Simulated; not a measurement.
# Metal on semiconductor: SiC/ZrN, part 2 of 5

Wanted: barrier heights, local density of states and T(E) for SiC/ZrN. The semiconductor is SiC zinc blende(111), undoped, with its far face capped by hydrogen, and the metal is ZrN rock salt(111), with SiC wurtzite(0001) between them (whole bilayers). After relaxation the nearest pair at the metal is N–Si at 1.75 Å, along the normal. The common net has a side of 3.097 Å, which strains the semiconductor by +0.0 %, the layer between by +0.2 % and the metal by -4.8 %, against typed lattice constants near PBE's. The first steps treat the bulk crystals alone.

PBE DFT, plane waves, PAW files (the session's first sound run).

So far. Step 2 (Layer spacing of the electrode, electrode SiC zinc …): Little changed from the start: no atom moved by 0.005 Å and no cell edge by 0.1 %.

## 4. Relaxation

System of this step: SiC/ZrN. The cell holds 20 atoms: 7 C, 7 Si, 3 N, 2 Zr and 1 H. Its edges and angles: a = 3.097 Å, b = 3.097 Å, c = 39.185 Å, α = 90.0°, β = 90.0°, γ = 120.0°. Vacuum lies along c.

The bonds at the contact set its dipole, and with it the barrier heights, so the interface is relaxed first in a short slab. The dipole correction removes the field between the unlike outer faces.

File input.yaml:

```yaml
crystal:
  lattice:
    - [3.097, 0.0, 0.0]
    - [-1.5485, 2.6820806755, 0.0]
    - [0.0, 0.0, 39.1851048545]
  atoms:
    - { symbol: C, position: [0.0, 0.0, 0.2041592087] }
    - { symbol: Si, position: [0.33333333, 0.66666667, 0.2202933187] }
    - { symbol: C, position: [0.33333333, 0.66666667, 0.2686956487] }
    - { symbol: Si, position: [0.66666667, 0.33333333, 0.2848297586] }
    - { symbol: C, position: [0.66666667, 0.33333333, 0.3332320886] }
    - { symbol: Si, position: [0.0, 0.0, 0.3493661986] }
    - { symbol: C, position: [0.0, 0.0, 0.3983644087] }
    - { symbol: Si, position: [0.33333333, 0.66666667, 0.4142536377] }
    - { symbol: C, position: [0.33333333, 0.66666667, 0.4629547704] }
    - { symbol: Si, position: [0.0, 0.0, 0.4788439994] }
    - { symbol: C, position: [0.0, 0.0, 0.5275451322] }
    - { symbol: Si, position: [0.33333333, 0.66666667, 0.5434343611] }
    - { symbol: C, position: [0.33333333, 0.66666667, 0.5921354939] }
    - { symbol: Si, position: [0.0, 0.0, 0.6080247229] }
    - { symbol: "N", position: [0.0, 0.0, 0.6557469379] }
    - { symbol: Zr, position: [0.33333333, 0.66666667, 0.6907704013] }
    - { symbol: "N", position: [0.66666667, 0.33333333, 0.7257938646] }
    - { symbol: Zr, position: [0.0, 0.0, 0.760817328] }
    - { symbol: "N", position: [0.33333333, 0.66666667, 0.7958407913] }
    - { symbol: H, position: [0.0, 0.0, 0.1760873175] }
kpoints:
  mp_grid: { grid: [8, 8, 1] }
scf:
  occupations: { method: fermi_dirac, width: 0.1 }
  max_iter: 150
hamiltonian:
  xc: pbe
efield:
  axis: 3
  dipole_correction: true
relax:
  f_tol: 0.04
  max_steps: 60
output:
  forces: true
```

Launch:

```sh
dft run input.yaml --threads 4 --pin off --max-ram 16384MiB --backend cpu --events-out ev --progress --plain --runs-dir out
```

Numbers of over 12 decimals in the logs are rounded to 6 here.

Output:

```text
[...]
Crystal: 20 atoms, lattice volume = 325.487 Å³
Basis set: ecut = 420 eV, 6311 PW (Γ), exchange–correlation on 48×48×540 points (8 copies of the dense FFT grid, shifted against one another)
Bands: 68, of which v1, the nominal top of the filled ones, is band 48 counted from 1 (47 counted from 0)
Symmetry: 6 space group operations
[...]
k-points: 10 of 64 (time reversal used)
[...]
SCF iter   1: F=—  HF=-15750.351683 eV  |F-HF|=—  |Δ(HF+E_count)|=         —  Δρ=1.02e-2  dr2=5.92e0  ethr=1.77e-3  p=-0.201 e·Å  D=-1.12e-1 V/Å  ΔV_dip=4.39 eV  dr2_dipole=2.52e0  V_vac-E_F(+/−)=8.11/3.74 eV  ⟨swp⟩=8.4  Hψ=3794  notcnv=0  defer=62
efield: sawtooth ramp at fractional position 0.9360 (placed from the atoms, in the widest stretch of the axis that holds none; the zero of the levels goes with the place), width 0.1000; the density the first Hamiltonian is built on has a dipole p = -0.201 e·Å; the dipole correction subtracts the counter field D = -1.12e-1 V/Å, which shifts the + side's vacuum level by +4.39 eV against the − side's; the planar-averaged density in the ramp window peaks in size at 1.3e-4 e/Å³
[...]
SCF iter   2: F=—  HF=-15750.460707 eV  |F-HF|=—  |Δ(HF+E_count)|=   1.09e-1  Δρ=1.10e-2  dr2=8.79e0  ethr=1.77e-3  p=-0.106 e·Å  D=-5.91e-2 V/Å  ΔV_dip=2.31 eV  dr2_dipole=1.06e1  V_vac-E_F(+/−)=7.82/5.51 eV  ⟨swp⟩=2.6  Hψ=1027  notcnv=0  defer=111  recentre
[...]
SCF iter  11: F=-15750.155765 eV  HF=-15750.155776 eV  |F-HF|=1.09e-5  |Δ(HF+E_count)|=   1.25e-5  Δρ=3.83e-5  dr2=1.16e-5  ethr=4.17e-8  p=-0.249 e·Å  D=-1.38e-1 V/Å  ΔV_dip=5.42 eV  dr2_dipole=6.62e-6  V_vac-E_F(+/−)=8.04/2.62 eV  ⟨swp⟩=5.5  Hψ=2422  notcnv=0
SCF 1 converged in 11 iterations: F = -15750.155765 eV  dr2 = 1.16e-5
[...]
relax step   1: F+E_penalty+E_count = -15750.15576468 eV  Δ(F+E_penalty+E_count) = +0.000e0 eV  max|allowed force component| = 5.824e0 eV/Å  Δτ_max = 0.0000 Å  (11 SCF iters, dr2 threshold 4.00e-5 eV, accepted)
[...]
SCF iter   1: F=—  HF=-15752.141631 eV  |F-HF|=—  |Δ(HF+E_count)|=         —  Δρ=2.09e-2  dr2=3.32e0  ethr=3.10e-3  p=-0.249 e·Å  D=-1.38e-1 V/Å  ΔV_dip=5.42 eV  dr2_dipole=3.32e-1  V_vac-E_F(+/−)=8.50/3.08 eV  ⟨swp⟩=5.1  Hψ=2306  notcnv=0  defer=58
efield: sawtooth ramp at fractional position 0.9360 (handed on by an earlier solve), width 0.1000; the density the first Hamiltonian is built on has a dipole p = -0.249 e·Å; the dipole correction subtracts the counter field D = -1.38e-1 V/Å, which shifts the + side's vacuum level by +5.42 eV against the − side's; the planar-averaged density in the ramp window peaks in size at 3.1e-6 e/Å³
[...]
SCF iter   2: F=—  HF=-15753.473829 eV  |F-HF|=—  |Δ(HF+E_count)|=    1.33e0  Δρ=5.18e-2  dr2=1.52e2  ethr=3.10e-3  p=-0.390 e·Å  D=-2.17e-1 V/Å  ΔV_dip=8.50 eV  dr2_dipole=1.28e2  V_vac-E_F(+/−)=9.24/0.74 eV  ⟨swp⟩=2.9  Hψ=1200  notcnv=0  defer=97  recentre
[...]
SCF iter  18: F=-15751.676028 eV  HF=-15751.676094 eV  |F-HF|=6.62e-5  |Δ(HF+E_count)|=   3.75e-5  Δρ=1.48e-5  dr2=3.62e-5  ethr=1.04e-7  p=-0.252 e·Å  D=-1.40e-1 V/Å  ΔV_dip=5.49 eV  dr2_dipole=3.03e-5  V_vac-E_F(+/−)=7.95/2.46 eV  ⟨swp⟩=4.0  Hψ=2462  notcnv=0
SCF 2 converged in 18 iterations: F = -15751.676028 eV  dr2 = 3.62e-5
relax step   2: F+E_penalty+E_count = -15751.67602755 eV  Δ(F+E_penalty+E_count) = -1.520e0 eV  max|allowed force component| = 2.230e0 eV/Å  Δτ_max = 0.1944 Å  (18 SCF iters, dr2 threshold 1.00e-4 eV, accepted)
[...]
SCF iter   8: F=-15752.048349 eV  HF=-15752.048407 eV  |F-HF|=5.78e-5  |Δ(HF+E_count)|=   3.40e-5  Δρ=6.20e-5  dr2=4.60e-5  ethr=1.04e-7  p=-0.189 e·Å  D=-1.05e-1 V/Å  ΔV_dip=4.12 eV  dr2_dipole=1.84e-5  V_vac-E_F(+/−)=7.06/2.94 eV  ⟨swp⟩=3.8  Hψ=2872  notcnv=0
SCF 3 converged in 8 iterations: F = -15752.048349 eV  dr2 = 4.60e-5
relax step   3: F+E_penalty+E_count = -15752.04834870 eV  Δ(F+E_penalty+E_count) = -3.723e-1 eV  max|allowed force component| = 9.098e-1 eV/Å  Δτ_max = 0.1945 Å  (8 SCF iters, dr2 threshold 1.00e-4 eV, accepted)
[...]
relax step   4: F+E_penalty+E_count = -15752.10610513 eV  Δ(F+E_penalty+E_count) = -5.776e-2 eV  max|allowed force component| = 5.242e-1 eV/Å  Δτ_max = 0.1154 Å  (7 SCF iters, dr2 threshold 1.00e-4 eV, accepted)
[...]
relax step   5: F+E_penalty+E_count = -15752.11086831 eV  Δ(F+E_penalty+E_count) = -4.763e-3 eV  max|allowed force component| = 1.206e-1 eV/Å  Δτ_max = 0.0403 Å  (6 SCF iters, dr2 threshold 4.57e-5 eV, accepted)
[...]
relax step   6: F+E_penalty+E_count = -15752.11209781 eV  Δ(F+E_penalty+E_count) = -1.230e-3 eV  max|allowed force component| = 6.911e-2 eV/Å  Δτ_max = 0.0183 Å  (8 SCF iters, accepted)
SCF iter   1: F=—  HF=-15752.112625 eV  |F-HF|=—  |Δ(HF+E_count)|=         —  Δρ=3.96e-4  dr2=9.82e-4  ethr=9.04e-6  p=-0.192 e·Å  D=-1.07e-1 V/Å  ΔV_dip=4.18 eV  dr2_dipole=2.80e-5  V_vac-E_F(+/−)=7.21/3.04 eV  ⟨swp⟩=2.0  Hψ=1203  notcnv=0  defer=98
[...]
SCF iter   7: F=-15752.112388 eV  HF=-15752.112388 eV  |F-HF|=3.52e-9  |Δ(HF+E_count)|=   2.45e-9  Δρ=1.84e-6  dr2=1.28e-8  ethr=1.04e-10  p=-0.190 e·Å  D=-1.06e-1 V/Å  ΔV_dip=4.14 eV  dr2_dipole=3.14e-10  V_vac-E_F(+/−)=7.21/3.06 eV  ⟨swp⟩=5.0  Hψ=2507  notcnv=0
SCF 7 converged in 7 iterations: F = -15752.112388 eV  dr2 = 1.28e-8
relax step   7: F+E_penalty+E_count = -15752.11238820 eV  Δ(F+E_penalty+E_count) = -2.904e-4 eV  max|allowed force component| = 3.149e-2 eV/Å  Δτ_max = 0.0049 Å  (7 SCF iters, accepted)
NSCF: frozen V_eff on 10 k-points
the band table was solved once a step of the walk had ended and its energy, with any forces and stress, was formed, with the checks that follow a solve (4548 applications of the Hamiltonian). They found nothing against the state; the energy, forces and stress were not computed again (output.eigenvalues in the input reference)
SCF converged after 7 iterations
Free energy (F): -15752.112388 eV
[...]
Internal energy: -15752.111335 eV  (E = F + TS)
E sigma→0 (E₀):  -15752.111861 eV
Entropy (-TS):   -0.001054 eV (-0.053 meV/atom)
Fermi energy:    5.282474 eV
Dipole field:    D = -0.105721 V/Å  (p = -0.190166 e·Å, saw-weighted, corrected)
Work function:   Φ+ = 7.2053 eV   Φ− = 3.0625 eV
Levels:          The Fermi level and band energies are counted from a zero that moves with the ramp; work functions are not
[...]
--- Forces (eV/Å), atoms counted from 1 ---
  atom   1  C     -0.00000000     0.00000000    -0.00033461
  atom   2  Si     0.00000000    -0.00000000    -0.00004843
  atom   3  C     -0.00000000     0.00000000     0.00041204
  atom   4  Si     0.00000000    -0.00000000    -0.00075524
  atom   5  C     -0.00000000     0.00000000     0.00074253
  atom   6  Si     0.00000000    -0.00000000    -0.00088172
  atom   7  C     -0.00000000     0.00000000     0.00125779
  atom   8  Si     0.00000000    -0.00000000    -0.00120193
  atom   9  C      0.00000000    -0.00000000     0.00097326
  atom  10  Si    -0.00000000     0.00000000    -0.00094199
  atom  11  C      0.00000000     0.00000000     0.00207077
  atom  12  Si     0.00000000    -0.00000000     0.00077369
  atom  13  C      0.00000000    -0.00000000     0.01057549
  atom  14  Si    -0.00000000     0.00000000    -0.03149141
  atom  15  N      0.00000000    -0.00000000    -0.00219396
  atom  16  Zr     0.00000000    -0.00000000     0.02673227
  atom  17  N     -0.00000000     0.00000000    -0.00365804
  atom  18  Zr    -0.00000000     0.00000000    -0.00199464
  atom  19  N      0.00000000    -0.00000000    -0.00008052
  atom  20  H      0.00000000    -0.00000000     0.00006109
  max |Σ_I F_I| component: 1.64e-5 eV/Å
--- Band table (eV; the first three rows and the last of 10) ---
  k-point 0: bands = [... 44 lower, 4.3562, 4.3562, 4.6170, 4.6170, 7.5259, 7.5259, 7.6262, 7.6674, ... 16 higher]
  k-point 1: bands = [... 44 lower, 3.9982, 4.0498, 4.1544, 4.4136, 7.1774, 7.8981, 7.9826, 8.0055, ... 16 higher]
  k-point 2: bands = [... 44 lower, 3.6038, 3.7654, 3.9496, 4.0330, 6.4371, 8.0247, 8.2819, 8.4652, ... 16 higher]
  k-point 9: bands = [... 44 lower, 2.7799, 3.4456, 4.3596, 4.6167, 7.3246, 7.7391, 8.1598, 8.4702, ... 16 higher]
--- Relaxed structure (7 steps of the walk, 7 accepted, 0 SCFs on fresh bases) ---
  F+E_penalty+E_count = -15752.11238820 eV   max|allowed force component| = 3.149e-2 eV/Å
  atoms:
    - { symbol: C, position: [-8.196715869575472e-17, 5.1347814826874926e-17, 0.206935] }
    - { symbol: Si, position: [0.333333, 0.666667, 0.222149] }
    - { symbol: C, position: [0.333333, 0.666667, 0.270519] }
    - { symbol: Si, position: [0.666667, 0.333333, 0.286683] }
    - { symbol: C, position: [0.666667, 0.333333, 0.335073] }
    - { symbol: Si, position: [-8.24095984045281e-17, 5.134781482687491e-17, 0.351197] }
    - { symbol: C, position: [-8.269636983812747e-17, 5.1347814826874913e-17, 0.399582] }
    - { symbol: Si, position: [0.333333, 0.666667, 0.415832] }
    - { symbol: C, position: [0.333333, 0.666667, 0.464346] }
    - { symbol: Si, position: [-8.246014881833664e-17, 5.134781482687491e-17, 0.480567] }
    - { symbol: C, position: [-8.255219305703466e-17, 5.1347814826874895e-17, 0.529071] }
    - { symbol: Si, position: [0.333333, 0.666667, 0.545331] }
    - { symbol: C, position: [0.333333, 0.666667, 0.593881] }
    - { symbol: Si, position: [-8.237906631928587e-17, 5.1347814826874944e-17, 0.609920] }
    - { symbol: N, position: [-8.383006764777082e-17, 5.134781482687408e-17, 0.654544] }
    - { symbol: Zr, position: [0.333333, 0.666667, 0.685514] }
    - { symbol: N, position: [0.666667, 0.333333, 0.717551] }
    - { symbol: Zr, position: [-8.344045028561998e-17, 5.1347814826881027e-17, 0.760446] }
    - { symbol: N, position: [0.333333, 0.666667, 0.783338] }
    - { symbol: H, position: [-8.20390985195697e-17, 5.134781482687493e-17, 0.178709] }
```

It took 37 s on 4 threads of Arm Neoverse V2, shared host; peak memory 0.88 GiB.

Step by step:

```csv
step,energy less that of the first step (eV),largest force component (eV/Å)
1,0.0000,5.8241
2,-1.5203,2.2300
3,-1.8926,0.9098
4,-1.9503,0.5242
5,-1.9551,0.1206
6,-1.9563,0.0691
7,-1.9566,0.0315
```

The run keeps the 6 symmetry operations that it works with, so distortions that break them were not tested.

The atoms that moved most (Å):

```csv
atom,dx,dy,dz,length
N19,0.000,0.000,-0.490,0.490
N17,0.000,0.000,-0.323,0.323
Zr16,0.000,0.000,-0.206,0.206
C1,0.000,0.000,0.109,0.109
H20,0.000,0.000,0.103,0.103
Si12,0.000,0.000,0.074,0.074
Si14,0.000,0.000,0.074,0.074
Si2,0.000,0.000,0.073,0.073
```

This step gave:

- free energy: -15752.1124 eV
- Fermi energy: 5.282 eV
- work function, upper face: 7.205 eV
- work function, lower face: 3.062 eV
- dipole moment: -0.1902 e·Å
- dipole field: -0.1057 V/Å

The largest force component on a free atom ends at 0.031 eV/Å. The work functions of the outer faces are 3.06 and 7.21 eV.

[end of part 2 of 5]

[Logs are printed without paths, hosts, clocks, repeated set-up lines and the standing remarks that a program may print on its own settings, such as how far it seeks lower states.]

[Hosts, paths, dates, database ids (printed as entryN), source tags and the programs' standing remarks are cut or masked in the printed files.]
